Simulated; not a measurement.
# The 2H-MoSTe bilayer (2H stacking) under a gate, part 3 of 3

How does the 2H-MoSTe bilayer (2H stacking) take up charge from its gate?

Plane-wave DFT, PBE-D3(BJ), built-in PAW.

So far. Step 7 (Gated layer, added electrons 10×10¹³ per cm²): Against the uncharged case this takes +7.94 V.

## (8) Gated layer, added electrons -1×10¹³ per cm²

The input, input.yaml:

```yaml
crystal:
  lattice:
    - [3.3239793962, 0.0, 0.0]
    - [-1.6619896981, 2.8786505987, 0.0]
    - [0.0, 0.0, 49.9329025222]
  atoms:
    - { symbol: Te, position: [0.3333333333, 0.6666666667, 0.4015388449] }
    - { symbol: Mo, position: [0.0, 0.0, 0.4398302584] }
    - { symbol: S, position: [0.3333333333, 0.6666666667, 0.4694339173] }
    - { symbol: Te, position: [0.0, 0.0, 0.5305691993] }
    - { symbol: Mo, position: [0.3333333333, 0.6666666667, 0.5689179267] }
    - { symbol: S, position: [0.0, 0.0, 0.5984611551] }
  periodic: [true, true, false]
  symmetry: { detect: true }
total_charge: 0.009569
kpoints:
  mp_grid: { grid: [48, 48, 1] }
  band_path:
    path: [[0, 0, 0], [0.5, 0, 0], [0.33333333, 0.33333333, 0], [0, 0, 0]]
    npoints: 16
hamiltonian:
  xc: pbe
  dispersion: d3bj
scf:
  occupations: { method: fermi_dirac, width: 0.02585 }
  convergence: { dr2_threshold: 1.0e-10 }
output:
  forces: true
  eigenvalues: true
  write_potential: true
  write_density: true
  volumetric_format: npy
external_charges:
  - { charge: 0, barrier: 10, axis: 3, height: 33.383, sigma: 0.25 }
  - { charge: -0.009569, axis: 3, height: 34.883, sigma: 0.5 }
```

Started as:

```console
> dft run input.yaml --threads 4 --pin off --max-ram 16384MiB --backend cpu --events-out ev --progress --plain --runs-dir out
```

Numbers of over 12 decimals in the logs are rounded to 6 here.

Log:

```text
[...]
Crystal: 6 atoms, lattice volume = 477.787 Å³
Basis set: ecut = 420 eV, 9479 PW (Γ), exchange–correlation on 48×48×720 points (8 copies of the dense FFT grid, shifted against one another)
Bands: 44, of which v1, the nominal top of the filled ones, is band 36 counted from 1 (35 counted from 0)
Symmetry: 6 space group operations
[...]
k-points: 217 of 2304 (time reversal used)
[...]
--- Band table (eV; the first three rows and the last of 217) ---
  k-point 0: bands = [... 32 lower, -5.8973, -5.8973, -5.5383, -4.9232, -3.4845, -3.4845, -2.3565, -2.3565, ... 4 higher]
  k-point 1: bands = [... 32 lower, -5.9143, -5.9034, -5.5364, -4.9263, -3.4904, -3.4800, -2.3677, -2.3518, ... 4 higher]
  k-point 2: bands = [... 32 lower, -5.9613, -5.9210, -5.5361, -4.9354, -3.5063, -3.4676, -2.4833, -2.3967, ... 4 higher]
  k-point 216: bands = [... 32 lower, -7.9405, -7.0410, -6.3611, -5.3353, -4.8359, -3.9649, -3.7951, -3.1403, ... 4 higher]
[key lines of the parts left out:]
SCF converged after 24 iterations
Free energy (F): -25681.567460 eV
Fermi energy:    -4.926640 eV
```

It took 4.6 min on 4 threads of Arm Neoverse V2, shared host; peak memory 3 GiB.

Electronic bands along the path, in eV, zero at the Fermi level:

| point | band 33 | band 34 | band 35 | band 36 | band 37 | band 38 | band 39 | band 40 |
| --- | --- | --- | --- | --- | --- | --- | --- | --- |
| Γ | -0.97 | -0.97 | -0.61 | 0.00 | 1.44 | 1.44 | 2.57 | 2.57 |
| halfway | -1.98 | -1.61 | -1.12 | -0.68 | 0.32 | 1.08 | 1.32 | 1.88 |
| M | -1.91 | -1.65 | -0.81 | -0.58 | 0.63 | 0.70 | 1.68 | 1.83 |
| halfway | -2.42 | -2.06 | -1.46 | -0.41 | 0.38 | 1.07 | 1.40 | 1.68 |
| K | -3.01 | -2.11 | -1.43 | -0.41 | 0.09 | 0.96 | 1.13 | 1.79 |
| halfway | -1.83 | -1.60 | -1.57 | -0.50 | 0.10 | 0.83 | 1.02 | 1.68 |
| Γ | -0.97 | -0.97 | -0.61 | 0.00 | 1.44 | 1.44 | 2.57 | 2.57 |

Against the uncharged case this takes -0.72 V.

## (9) Gated layer, added electrons -3×10¹³ per cm²

input.yaml, as its differences from that of step 8:

```diff
@@ -14,3 +14,3 @@
   symmetry: { detect: true }
-total_charge: 0.009569
+total_charge: 0.028706
 kpoints:
@@ -34,2 +34,2 @@
   - { charge: 0, barrier: 10, axis: 3, height: 33.383, sigma: 0.25 }
-  - { charge: -0.009569, axis: 3, height: 34.883, sigma: 0.5 }
+  - { charge: -0.028706, axis: 3, height: 34.883, sigma: 0.5 }
```

Log:

```text
[...]
Crystal: 6 atoms, lattice volume = 477.787 Å³
Basis set: ecut = 420 eV, 9479 PW (Γ), exchange–correlation on 48×48×720 points (8 copies of the dense FFT grid, shifted against one another)
Bands: 44, of which v1, the nominal top of the filled ones, is band 36 counted from 1 (35 counted from 0)
Symmetry: 6 space group operations
[...]
k-points: 217 of 2304 (time reversal used)
[...]
--- Band table (eV; the first three rows and the last of 217) ---
  k-point 0: bands = [... 32 lower, -6.6184, -6.6184, -6.2527, -5.6140, -4.2047, -4.2047, -3.0663, -3.0663, ... 4 higher]
  k-point 1: bands = [... 32 lower, -6.6352, -6.6245, -6.2513, -5.6170, -4.2106, -4.2003, -3.0775, -3.0615, ... 4 higher]
  k-point 2: bands = [... 32 lower, -6.6818, -6.6421, -6.2521, -5.6261, -4.2265, -4.1878, -3.2035, -3.1053, ... 4 higher]
  k-point 216: bands = [... 32 lower, -8.6530, -7.7473, -7.0814, -6.0546, -5.5562, -4.6847, -4.5181, -3.8606, ... 4 higher]
[key lines of the parts left out:]
SCF converged after 24 iterations
Free energy (F): -25681.430808 eV
Fermi energy:    -5.647170 eV
```

It took 4.2 min on 4 threads; peak memory 3 GiB.

The electronic bands at the labelled points (eV, zero at the Fermi level):

| point | band 33 | band 34 | band 35 | band 36 | band 37 | band 38 | band 39 | band 40 |
| --- | --- | --- | --- | --- | --- | --- | --- | --- |
| Γ | -0.97 | -0.97 | -0.61 | 0.03 | 1.44 | 1.44 | 2.58 | 2.58 |
| halfway | -1.98 | -1.61 | -1.12 | -0.66 | 0.32 | 1.08 | 1.32 | 1.88 |
| M | -1.91 | -1.65 | -0.79 | -0.57 | 0.63 | 0.70 | 1.68 | 1.83 |
| halfway | -2.41 | -2.05 | -1.46 | -0.40 | 0.38 | 1.07 | 1.40 | 1.68 |
| K | -3.01 | -2.10 | -1.43 | -0.41 | 0.09 | 0.96 | 1.13 | 1.79 |
| halfway | -1.82 | -1.60 | -1.57 | -0.49 | 0.10 | 0.83 | 1.02 | 1.68 |
| Γ | -0.97 | -0.97 | -0.61 | 0.03 | 1.44 | 1.44 | 2.58 | 2.58 |

Against the uncharged case this takes -2.16 V.

## (10) Gated layer, added electrons -6×10¹³ per cm²

input.yaml, as its differences from that of step 9:

```diff
@@ -14,3 +14,3 @@
   symmetry: { detect: true }
-total_charge: 0.028706
+total_charge: 0.057411
 kpoints:
@@ -29,2 +29,3 @@
   eigenvalues: true
+  dos: { projected: true, e_range: [-3, 3], de: 0.01 }
   write_potential: true
@@ -32,4 +33,5 @@
   volumetric_format: npy
+  elf: true
 external_charges:
   - { charge: 0, barrier: 10, axis: 3, height: 33.383, sigma: 0.25 }
-  - { charge: -0.028706, axis: 3, height: 34.883, sigma: 0.5 }
+  - { charge: -0.057411, axis: 3, height: 34.883, sigma: 0.5 }
```

Log:

```text
[...]
Crystal: 6 atoms, lattice volume = 477.787 Å³
Basis set: ecut = 420 eV, 9479 PW (Γ), exchange–correlation on 48×48×720 points (8 copies of the dense FFT grid, shifted against one another)
Bands: 44, of which v1, the nominal top of the filled ones, is band 36 counted from 1 (35 counted from 0)
Symmetry: 6 space group operations
[...]
k-points: 217 of 2304 (time reversal used)
[...]
--- Band table (eV; the first three rows and the last of 217) ---
  k-point 0: bands = [... 32 lower, -7.7123, -7.7123, -7.3339, -6.6629, -5.2922, -5.2922, -4.1441, -4.1441, ... 4 higher]
  k-point 1: bands = [... 32 lower, -7.7287, -7.7184, -7.3332, -6.6659, -5.2981, -5.2877, -4.1562, -4.1468, ... 4 higher]
  k-point 2: bands = [... 32 lower, -7.7744, -7.7360, -7.3355, -6.6752, -5.3140, -5.2753, -4.2907, -4.1814, ... 4 higher]
  k-point 216: bands = [... 32 lower, -9.7318, -8.8185, -8.1687, -7.1457, -6.6435, -5.7719, -5.6146, -4.9481, ... 4 higher]
[key lines of the parts left out:]
SCF converged after 25 iterations
Free energy (F): -25681.177657 eV
Fermi energy:    -6.734478 eV
```

It took 4.5 min on 4 threads; peak memory 3 GiB.

The density of states has structure finer than the step of the table below, so its rows give means over 0.1 eV, whole bins alone (the curve runs from -3 to 1.99 eV). Peaks (eV: height): -2.68: 7.97, -1.75: 9.78, -1.57: 12.3, -1.47: 9.69, -0.58: 8.41, 0.80: 8.91, 1.81: 10.9.

Density of states against energy, zero at the Fermi level; means over each step:

| energy (eV) | density of states (states/eV a cell) |
| --- | --- |
| -2.9 | 5.60 |
| -2.8 | 5.82 |
| -2.7 | 6.49 |
| -2.6 | 2.90 |
| -2.5 | 3.20 |
| -2.4 | 3.55 |
| -2.3 | 3.81 |
| -2.2 | 3.95 |
| -2.1 | 3.61 |
| -2.0 | 6.14 |
| -1.9 | 4.91 |
| -1.8 | 4.93 |
| -1.7 | 6.00 |
| -1.6 | 7.63 |
| -1.5 | 6.82 |
| -1.4 | 2.71 |
| -1.3 | 2.52 |
| -1.2 | 3.40 |
| -1.1 | 2.45 |
| -1.0 | 1.85 |
| -0.9 | 1.02 |
| -0.8 | 1.21 |
| -0.7 | 1.67 |
| -0.6 | 5.87 |
| -0.5 | 5.42 |
| -0.4 | 3.67 |
| -0.3 | 0.758 |
| -0.2 | 0.689 |
| -0.1 | 0.710 |
| 0.0 | 1.04 |
| 0.1 | 2.58 |
| 0.2 | 4.24 |
| 0.3 | 4.60 |
| 0.4 | 2.66 |
| 0.5 | 2.04 |
| 0.6 | 1.40 |
| 0.7 | 2.72 |
| 0.8 | 5.74 |
| 0.9 | 3.64 |
| 1.0 | 5.25 |
| 1.1 | 3.97 |
| 1.2 | 5.09 |
| 1.3 | 5.14 |
| 1.4 | 4.34 |
| 1.5 | 3.32 |
| 1.6 | 2.85 |
| 1.7 | 5.57 |
| 1.8 | 9.02 |
| 1.9 | 5.37 |

Against the uncharged case this takes -4.34 V.

## (11) Gated layer, added electrons -10×10¹³ per cm²

input.yaml, as its differences from that of step 10:

```diff
@@ -14,3 +14,3 @@
   symmetry: { detect: true }
-total_charge: 0.057411
+total_charge: 0.095686
 kpoints:
@@ -36,2 +36,2 @@
   - { charge: 0, barrier: 10, axis: 3, height: 33.383, sigma: 0.25 }
-  - { charge: -0.057411, axis: 3, height: 34.883, sigma: 0.5 }
+  - { charge: -0.095686, axis: 3, height: 34.883, sigma: 0.5 }
```

Log:

```text
[...]
Crystal: 6 atoms, lattice volume = 477.787 Å³
Basis set: ecut = 420 eV, 9479 PW (Γ), exchange–correlation on 48×48×720 points (8 copies of the dense FFT grid, shifted against one another)
Bands: 44, of which v1, the nominal top of the filled ones, is band 36 counted from 1 (35 counted from 0)
Symmetry: 6 space group operations
[...]
k-points: 217 of 2304 (time reversal used)
[...]
--- Band table (eV; the first three rows and the last of 217) ---
  k-point 0: bands = [... 32 lower, -9.1856, -9.1856, -8.7941, -8.0769, -6.7596, -6.7596, -5.5971, -5.5971, ... 4 higher]
  k-point 1: bands = [... 32 lower, -9.2016, -9.1917, -8.7940, -8.0801, -6.7655, -6.7551, -5.6182, -5.6048, ... 4 higher]
  k-point 2: bands = [... 32 lower, -9.2465, -9.2093, -8.7980, -8.0897, -6.7815, -6.7427, -5.7583, -5.6325, ... 4 higher]
  k-point 216: bands = [... 32 lower, -11.1859, -10.2611, -9.6362, -8.6160, -8.1110, -7.2389, -7.0910, -6.4158, ... 4 higher]
[key lines of the parts left out:]
SCF converged after 24 iterations
Free energy (F): -25680.749200 eV
Fermi energy:    -8.203375 eV
```

Wall time 4.7 min (4 threads); peak memory 3 GiB; 19 min of CPU time.

Against the uncharged case this takes -7.27 V.

## (12) The series together

This step: plane-wave DFT, PBE-D3(BJ), built-in PAW; charging by gates.

The potential behind each gate is read from every run and counted from the uncharged case.

Voltage on the gate against the layer's Fermi level, from the uncharged case. Gate voltage against added electrons:

| added electrons (10¹³ per cm²) | gate voltage (V) |
| --- | --- |
| -10.00 | -7.27 |
| -6.00 | -4.34 |
| -3.00 | -2.16 |
| -1.00 | -0.723 |
| 0.00 | 0 |
| 1.00 | 0.738 |
| 3.00 | 2.38 |
| 6.00 | 4.86 |
| 10.00 | 7.94 |

Charge step over voltage step between neighbouring densities. Total capacitance against added electrons:

| added electrons (10¹³ per cm²) | total capacitance (µF/cm²) |
| --- | --- |
| -8.00 | 2.18 |
| -4.50 | 2.21 |
| -2.00 | 2.22 |
| -0.50 | 2.22 |
| 0.50 | 2.17 |
| 2.00 | 1.95 |
| 4.50 | 1.94 |
| 8.00 | 2.08 |

Work function of the face away from the gate. The work function of the far face by added electrons:

| added electrons (1e13 /cm²) | work function of the far face (eV) |
| --- | --- |
| -10.00 | 3.33 |
| -6.00 | 3.33 |
| -3.00 | 3.33 |
| -1.00 | 3.33 |
| 0.00 | 3.33 |
| 1.00 | 3.33 |
| 3.00 | 3.33 |
| 6.00 | 3.34 |
| 10.00 | 3.38 |

By hand: 10¹³ electrons per cm² are 0.001 e/Å², which by Gauss's law end a field of 0.181 V/Å. At 10×10¹³ holes per cm² the field towards a gate is 1.810 V/Å, which over the 5 Å from the outer atoms would drop 9.05 V; the run needs 7.27 V.

## (13) The same run with other settings

This step: plane-wave DFT, PBE-D3(BJ), built-in PAW.

An input spoilt on purpose, to show how the run answers: it repeats the earlier run at 1 × 10¹³ added electrons per cm² with scf.mixing to algorithm: broyden, beta: 1.5, ndim: 1, preconditioner: none, and scf.max_iter set to 80.

input.yaml, the sections that differ from step 11:

```yaml
total_charge: -0.009569
scf:
  occupations: { method: fermi_dirac, width: 0.02585 }
  convergence: { dr2_threshold: 1.0e-10 }
  mixing: { algorithm: broyden, beta: 1.5, ndim: 1, preconditioner: none }
  max_iter: 80
output:
  forces: true
  eigenvalues: true
  write_potential: true
  write_density: true
  volumetric_format: npy
external_charges:
  - { charge: 0, barrier: 10, axis: 3, height: 33.383, sigma: 0.25 }
  - { charge: 0.009569, axis: 3, height: 34.883, sigma: 0.5 }
# crystal, kpoints, hamiltonian: as in step 11
```

Log:

```text
Error: invalid value for `scf.mixing.beta`: must be finite and in (0, 1]; got 1.5
```

Wall time 0.02 s (4 threads); peak memory 0.034 GiB.

The input was rejected at the start.

The program's message: “Error: invalid value for `scf.mixing.beta`: must be finite and in (0, 1]; got 1.5”

The fault put into the input: mixing far too strong.

## (14) The same run with other settings: basis.xc_grid = 4

Another changed input: it repeats the earlier run at 1 × 10¹³ added electrons per cm² with basis.xc_grid to 4.

input.yaml, as its differences from that of step 13:

```diff
@@ -26,4 +26,2 @@
   convergence: { dr2_threshold: 1.0e-10 }
-  mixing: { algorithm: broyden, beta: 1.5, ndim: 1, preconditioner: none }
-  max_iter: 80
 output:
@@ -37 +35,3 @@
   - { charge: 0.009569, axis: 3, height: 34.883, sigma: 0.5 }
+basis:
+  xc_grid: 4
```

Log:

```text
[...]
Crystal: 6 atoms, lattice volume = 477.787 Å³
Basis set: ecut = 420 eV, 9479 PW (Γ), exchange–correlation on 96×96×1440 points (64 copies of the dense FFT grid, shifted against one another)
Bands: 44, of which v1, the nominal top of the filled ones, is band 36 counted from 1 (35 counted from 0)
Symmetry: 6 space group operations
[...]
k-points: 217 of 2304 (time reversal used)
[...]
SCF iter   1: F=—  HF=-25683.917533 eV  |F-HF|=—  |Δ(HF+E_count)|=         —  Δρ=3.46e-2  dr2=1.08e1  ethr=3.10e-3  ⟨swp⟩=22.2  Hψ=76696  notcnv=0
[...]
SCF iter  22: F=-25681.678419 eV  HF=-25681.678419 eV  |F-HF|=2.58e-10  |Δ(HF+E_count)|=  2.47e-10  Δρ=4.17e-8  dr2=2.05e-11  ethr=1.00e-12  ⟨swp⟩=8.7  Hψ=58427  notcnv=0
SCF 1 converged in 22 iterations: F = -25681.678419 eV  dr2 = 2.05e-11
[...]
SCF converged after 22 iterations
[...]
Free energy (F): -25681.678419 eV
[...]
Internal energy: -25681.676958 eV  (E = F + TS)
E sigma→0 (E₀):  -25681.677688 eV
Entropy (-TS):   -0.001461 eV (-0.243 meV/atom)
Fermi energy:    -4.194747 eV
[...]
--- Forces (eV/Å), atoms and charges each counted from 1 ---
  atom   1  Te     0.00000000    -0.00000000     0.00236283
  atom   2  Mo     0.00000000     0.00000000    -0.01190866
  atom   3  S     -0.00000000    -0.00000000     0.00949729
  atom   4  Te    -0.00000000     0.00000000     0.00790583
  atom   5  Mo     0.00000000    -0.00000000    -0.04879705
  atom   6  S      0.00000000     0.00000000     0.03690647
  external charge   1     0.00000000     0.00000000     0.00489875
  external charge   2     0.00000000     0.00000000    -0.00086555
  max |Σ_I F_I| component, the external charges' with the atoms': 1.09e-7 eV/Å
--- Band table (eV; the first three rows and the last of 217) ---
  k-point 0: bands = [... 32 lower, -5.1930, -5.1930, -4.8246, -4.2496, -2.7583, -2.7583, -1.6648, -1.6648, ... 4 higher]
  k-point 1: bands = [... 32 lower, -5.2098, -5.1991, -4.8225, -4.2528, -2.7642, -2.7538, -1.6760, -1.6601, ... 4 higher]
  k-point 2: bands = [... 32 lower, -5.2564, -5.2166, -4.8214, -4.2622, -2.7802, -2.7414, -1.7553, -1.7062, ... 4 higher]
  k-point 216: bands = [... 32 lower, -7.2346, -6.3498, -5.6336, -4.6319, -4.1084, -3.2402, -3.0885, -2.4139, ... 4 higher]
```

Wall time 4.7 min (4 threads); peak memory 3.3 GiB; 19 min of CPU time.

This step gave:

```yaml
energy_at_zero_smearing: -25681.6777 eV
potential_beyond_the_upper_barrier_and_gate_less_the_barrier_from_the_fermi_level: 5.061 eV
```

The electronic bands at the labelled points (eV, zero at the Fermi level):

| point | band 33 | band 34 | band 35 | band 36 | band 37 | band 38 | band 39 | band 40 |
| --- | --- | --- | --- | --- | --- | --- | --- | --- |
| Γ | -1.00 | -1.00 | -0.63 | -0.05 | 1.44 | 1.44 | 2.53 | 2.53 |
| halfway | -2.00 | -1.63 | -1.15 | -0.73 | 0.31 | 1.07 | 1.29 | 1.86 |
| M | -1.92 | -1.66 | -0.85 | -0.61 | 0.63 | 0.70 | 1.65 | 1.80 |
| halfway | -2.45 | -2.10 | -1.46 | -0.44 | 0.37 | 1.06 | 1.38 | 1.67 |
| K | -3.04 | -2.15 | -1.44 | -0.44 | 0.09 | 0.95 | 1.11 | 1.78 |
| halfway | -1.86 | -1.63 | -1.58 | -0.54 | 0.09 | 0.82 | 0.99 | 1.66 |
| Γ | -1.00 | -1.00 | -0.63 | -0.05 | 1.44 | 1.44 | 2.53 | 2.53 |

| quantity | this run | earlier run | difference |
| --- | --- | --- | --- |
| potential beyond the upper barrier and gate, less the barrier, from the Fermi level (eV) | 5.061 | 5.061 | 0 |

Nothing in the table moves by 0.01 in its unit. The run took 22 SCF cycles against 21.

The path shows an indirect gap of 0.09 eV (valence top at Γ, conduction bottom between K and Γ). The least direct gap is 0.52 eV.

## (15) Outcome

| Property | Result |
| --- | --- |
| gap with uncharged gates | 0.0546 eV |
| gate voltage at 10×10¹³ holes per cm² | -7.27 V |
| gate voltage at 10×10¹³ electrons per cm² | +7.94 V |
| total capacitance near 8×10¹³ holes per cm² | 2.18 µF/cm² |

In words: Putting 10×10¹³ holes per cm² on the layer takes -7.27 V on the gate; how far the Fermi level moves against the bands is taken for single layers without spin and with an even electron count alone. Plates 5 Å apart would give 1.77 µF/cm² in vacuum; the computed total runs from 1.9 to 2.22 µF/cm². A value over that of the plates means that the screening charge has its centre outside the outer atoms; a low density of states works the other way. The smearing of 0.02585 eV is not small against the gap, so carriers at low density are thermal. Few carriers sample few k-points, so the slopes at the lowest densities depend on the mesh and on the temperature. The gates are charged sheets behind model barriers, not atoms. Spin-orbit coupling is left out, which matters for the bands of elements this heavy.

[Logs are printed without paths, hosts, clocks, repeated set-up lines and the standing remarks that a program may print on its own settings, such as how far it seeks lower states.]

[Hosts, paths, dates, database ids (printed as entryN), source tags and the programs' standing remarks are cut or masked in the printed files.]

[Maps of the electrostatic potential energy from the program leave out the sawtooth potential of an applied field or a dipole correction, so their vacuum need not be flat; planar profiles and work functions include it.]

[The density of states shown here was stored with 400 of the rows of the run's finer table, so its peaks can read low, often by over a quarter, or be missed, and its means over a window can be off by a tenth or more.]
